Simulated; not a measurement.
# Ge7H (hydrogen-terminated (111) film, 14 layers): band edges against the vacuum level

How far do hybrids and GW move each band edge of Ge7H (hydrogen-terminated (111) film, 14 layers) on an absolute scale?

Method: density functionals and G0W0, plane waves, PAW, Coulomb interaction cut off across the vacuum.

Report form: the programs' logs are mostly left out.

## (1) The structure

The cell holds 16 atoms: 14 Ge and 2 H. Cell: a = 4.001 Å, b = 4.001 Å, c = 70.100 Å, α = 90.0°, β = 90.0°, γ = 120.0°. It derives from Ge. Vacuum lies along c.

The structure was relaxed with PBEsol (ions only). The runs that relaxed it are not among those shown. The Coulomb interaction is cut off across the vacuum.

## (2) PBEsol, 6×6×1 mesh

Levels along a band path, at the cheap level, show where the edges lie and whether the meshes to come will hold them.

This step: DFT, PBEsol, plane waves, PAW; PAW set soft_1.

Contents of input.yaml:

```yaml
crystal:
  lattice:
    - [4.000810168, 0.0, 0.0]
    - [-2.000405084, 3.4648032412, 0.0]
    - [0.0, 0.0, 70.1]
  atoms:
    - { symbol: Ge, position: [0.3333333333, 0.6666666667, 0.3548034974] }
    - { symbol: Ge, position: [0.0, 0.0, 0.3659580372] }
    - { symbol: Ge, position: [0.0, 0.0, 0.4008319631] }
    - { symbol: Ge, position: [0.6666666667, 0.3333333333, 0.4125004126] }
    - { symbol: Ge, position: [0.6666666667, 0.3333333333, 0.4474867353] }
    - { symbol: Ge, position: [0.3333333333, 0.6666666667, 0.4591571003] }
    - { symbol: Ge, position: [0.3333333333, 0.6666666667, 0.4941634775] }
    - { symbol: Ge, position: [0.0, 0.0, 0.5058365225] }
    - { symbol: Ge, position: [0.0, 0.0, 0.5408428997] }
    - { symbol: Ge, position: [0.6666666667, 0.3333333333, 0.5525132647] }
    - { symbol: Ge, position: [0.6666666667, 0.3333333333, 0.5874995874] }
    - { symbol: Ge, position: [0.3333333333, 0.6666666667, 0.5991680369] }
    - { symbol: Ge, position: [0.3333333333, 0.6666666667, 0.6340419628] }
    - { symbol: Ge, position: [0.0, 0.0, 0.6451965026] }
    - { symbol: H, position: [0.3333333333, 0.6666666667, 0.3326506623] }
    - { symbol: H, position: [0.0, 0.0, 0.6673493377] }
  periodic: [true, true, false]
kpoints:
  mp_grid: { grid: [6, 6, 1] }
  band_path:
    path:
      - [0, 0, 0]
      - [0.5, 0, 0]
      - [0.3333333333333, 0.3333333333333, 0]
      - [0, 0, 0]
    npoints: 10
hamiltonian:
  xc: pbesol
  pseudopotentials: { kind: paw, paw: { folder: soft_1 }, xc_functional: pbe }
scf:
  occupations: { method: fermi_dirac, width: 0.02 }
  n_extra_bands: 9
output:
  eigenvalues: true
  forces: true
  stress: true
  write_density: true
  write_potential: true
  elf: true
  volumetric_format: npy
```

Command:

```
$ dft run input.yaml --threads 3 --pin off --max-ram 92160MiB --backend cuda --events-out ev --progress --plain --runs-dir out --devices 1 --max-vram 13GiB
```

Elapsed: 13 s, on 1 × NVIDIA H100 80GB HBM3 (shared by 6 runs) with 3 threads of AMD EPYC 7R13 (Zen 3), shared host; peak memory 1.4 GiB; 12 s of CPU time.

This step gave:

| Property | Result |
| --- | --- |
| filled bands | 99 |
| gap | 0.2285 eV |
| valence top at | Γ |
| conduction bottom at | Γ |
| least direct gap | 0.2285 eV |
| cell height | 70.1 Å |
| thickness between outer atoms | 23.46 Å |
| ionisation potential (top face) | 4.229 eV |
| electron affinity (top face) | 4.000 eV |

The gap is direct, at Γ.

Planar mean of the electrostatic potential energy against height above the sheet's middle:

height above the sheet's middle (Å), planar mean of the electrostatic potential energy (eV) and a bar from the least value:
```
      -15        0.0 ##############################
      -14        0.0 ##############################
      -13       -0.1 ##############################
      -12       -1.4 ###########################
      -11       -3.9 ####################
      -10      -11.6 #
       -9       -7.6 ###########
       -8       -2.8 #######################
       -7       -9.8 ######
       -6       -9.3 #######
       -5       -2.4 ########################
       -4       -8.0 ##########
       -3      -11.1 ###
       -2       -3.7 #####################
       -1       -6.0 ###############
        0      -12.2 
        1       -6.0 ###############
        2       -3.7 #####################
        3      -11.1 ###
        4       -8.0 ##########
        5       -2.4 ########################
        6       -9.3 #######
        7       -9.8 ######
        8       -2.8 #######################
        9       -7.6 ###########
       10      -11.6 #
       11       -3.9 ####################
       12       -1.4 ###########################
       13       -0.1 ##############################
       14        0.0 ##############################
       15        0.0 ##############################
```

## (3) HSE06, 6×6×1 mesh

The screened hybrid is the usual rung above semilocal functionals: a quarter of exact exchange, cut off beyond a few ångström.

This step: DFT, HSE06, plane waves, PAW; PAW set soft_1.

input.yaml: that of step 2 with these lines changed.

```diff
@@ -26,13 +26,9 @@
   band_path:
-    path:
-      - [0, 0, 0]
-      - [0.5, 0, 0]
-      - [0.3333333333333, 0.3333333333333, 0]
-      - [0, 0, 0]
-    npoints: 10
+    path: [[0.0, 0.0, 0.0], [0.5, 0.0, 0.0], [0.3333333333, 0.3333333333, 0.0]]
+    npoints: 1
 hamiltonian:
-  xc: pbesol
-  pseudopotentials: { kind: paw, paw: { folder: soft_1 }, xc_functional: pbe }
+  xc: hse06
+  pseudopotentials: { kind: paw, paw: { folder: soft_1 } }
 scf:
-  occupations: { method: fermi_dirac, width: 0.02 }
+  occupations: { method: fixed }
   n_extra_bands: 9
@@ -40,7 +36 @@
   eigenvalues: true
-  forces: true
-  stress: true
-  write_density: true
-  write_potential: true
-  elf: true
-  volumetric_format: npy
```

Wall time 3.2 min (1 × NVIDIA H100 80GB HBM3 (shared by 6 runs) with 3 threads); peak memory 3.7 GiB.

This step gave:

```
gap                             : 0.9259 eV
valence top at                  : Γ
conduction bottom at            : Γ
least direct gap                : 0.9259 eV
cell height                     : 70.1 Å
thickness between outer atoms   : 23.46 Å
ionisation potential (top face) : 4.574 eV
electron affinity (top face)    : 3.648 eV
exact-exchange fraction         : 0.25
```

The gap stands +0.70 eV against PBEsol.

## (4) G0W0@PBEsol, 678 bands, 6×6×1 mesh

Now the one-shot GW correction: screening in the RPA, then the self-energy of the levels asked for. This step takes PAW set soft_1 files.

This step: G0W0 on PBEsol, plane waves, PAW; PAW set soft_1.

input.yaml: that of step 3 with these lines changed.

```diff
@@ -25,12 +25,12 @@
   mp_grid: { grid: [6, 6, 1] }
-  band_path:
-    path: [[0.0, 0.0, 0.0], [0.5, 0.0, 0.0], [0.3333333333, 0.3333333333, 0.0]]
-    npoints: 1
 hamiltonian:
-  xc: hse06
-  pseudopotentials: { kind: paw, paw: { folder: soft_1 } }
+  xc: pbesol
+  pseudopotentials: { kind: paw, paw: { folder: soft_1 }, xc_functional: pbe }
 scf:
   occupations: { method: fixed }
-  n_extra_bands: 9
-output:
-  eigenvalues: true
+gw:
+  n_empty_bands: 579
+  ecut_chi: 41
+  qp_bands: [v4, c4]
+  qp_kpoints: band_edges
+  screening: { model: contour_deformation }
```

The job ended after 88 s (1 × NVIDIA H100 80GB HBM3 (shared by 6 runs) with 3 threads; peak memory 3.7 GiB).

This step gave:

| Item | Value |
| --- | --- |
| bands summed | 678 |
| plane waves in the screening matrix | 565 |
| G0W0 gap on the mesh | 0.8091 eV |
| k of the valence top | 0, 0, 0 |
| k of the conduction bottom | 0, 0, 0 |
| starting gap on the mesh | 0.2285 eV |
| least direct G0W0 gap on the computed points | 0.8091 eV |

The gap on the mesh goes from 0.23 eV to 0.81 eV, a correction of +0.58 eV. The program marks an edge row as in doubt. Between the two edge states, bare exchange in place of the xc potential would open the gap by 4.64 eV, and correlation takes back 4.06 eV.

## (5) G0W0@PBEsol, 1532 bands, 6×6×1 mesh

Bands and screening cutoff are moved together, since each hides the error of the other.

input.yaml: that of step 4 with these lines changed.

```diff
@@ -30,5 +30,6 @@
   occupations: { method: fixed }
+  convergence: { dr2_threshold: 1.0e-10 }
 gw:
-  n_empty_bands: 579
-  ecut_chi: 41
+  n_empty_bands: 1433
+  ecut_chi: 75.0
   qp_bands: [v4, c4]
```

Wall time 2.3 min (1 × NVIDIA H100 80GB HBM3 (shared by 6 runs) with 3 threads); peak memory 8 GiB.

Numbers from this step:

- bands summed: 1532
- plane waves in the screening matrix: 1401
- G0W0 gap on the mesh: 0.7198 eV
- k of the valence top: 0, 0, 0
- k of the conduction bottom: 0, 0, 0
- starting gap on the mesh: 0.2285 eV
- least direct G0W0 gap on the computed points: 0.7198 eV

Against the run with 6×6×1 mesh, 579 empty bands, screening to 41 eV, PAW set soft_1 files, the gap moves by −0.09 eV.

## (6) Edges on one scale

Energies in eV below the vacuum level of the top face. Times are wall times on 1 × NVIDIA H100 80GB HBM3 (shared by 6 runs) with 3 threads of AMD EPYC 7R13 (Zen 3), shared host, good to a factor of about two.

| level | mesh | ionisation potential | electron affinity | difference | time |
| --- | --- | --- | --- | --- | --- |
| PBEsol | 6×6×1 | 4.23 | 4.00 | 0.23 | 13 s |
| HSE06 | 6×6×1 | 4.57 | 3.65 | 0.93 | 3.2 min |
| G0W0@PBEsol, 678 bands | 6×6×1 | 4.06 | 3.25 | 0.81 | 88 s |
| G0W0@PBEsol, 1532 bands | 6×6×1 | 4.40 | 3.68 | 0.72 | 2.3 min |

## (7) Results

- PBEsol: IP 4.23 eV, EA 4.00 eV
- HSE06: IP 4.57 eV, EA 3.65 eV
- G0W0@PBEsol, 1532 bands (short of the band limit): IP 4.40 eV, EA 3.68 eV
- estimated G0W0 limit: IP 4.67 eV, EA 4.02 eV
- known limits: not at the basis limit; coarse mesh for a sheet; no spin-orbit coupling

**Reading.** From 678 to 1532 bands the ionisation potential grows by +0.34 eV while the gap changes by −0.09 eV. A line in one over the bands estimates limits of 4.67 eV and 4.02 eV. Against PBEsol, G0W0 at that limit moves the valence edge by −0.44 eV and the conduction edge by −0.02 eV. Absolute G0W0 levels, the valence edge above all, usually converge more slowly with bands than the gap, and all values hold for this one mesh. In a film the band edges may be surface states, so its gap need not approach the bulk's. At these cutoffs the gaps of films stand short of the band limit, often by tenths of an eV, while the trend with thickness is less touched. The mesh in the plane is coarse for a sheet; gap and any exciton binding can still move on denser ones. The many-body steps are scalar-relativistic: spin-orbit coupling is not in them. The program marks a band-edge row as in doubt, so the gap is less sure than its digits.

[Paths, hosts, dates, memory and timing lines, banners, echoed tables and standing remarks are left out of the program output.]

[Logs are printed without paths, hosts, clocks, repeated set-up lines and the standing remarks that a program may print on its own settings, such as how far it seeks lower states.]

[Runs of the session that timed out or met a known fault of the program may be left out.]

[Cells called generated may have been cut or substituted from an entry of the Crystallography Open Database or the Materials Project.]

[Hosts, paths, dates, database ids (printed as entryN), source tags and the programs' standing remarks are cut or masked in the printed files.]
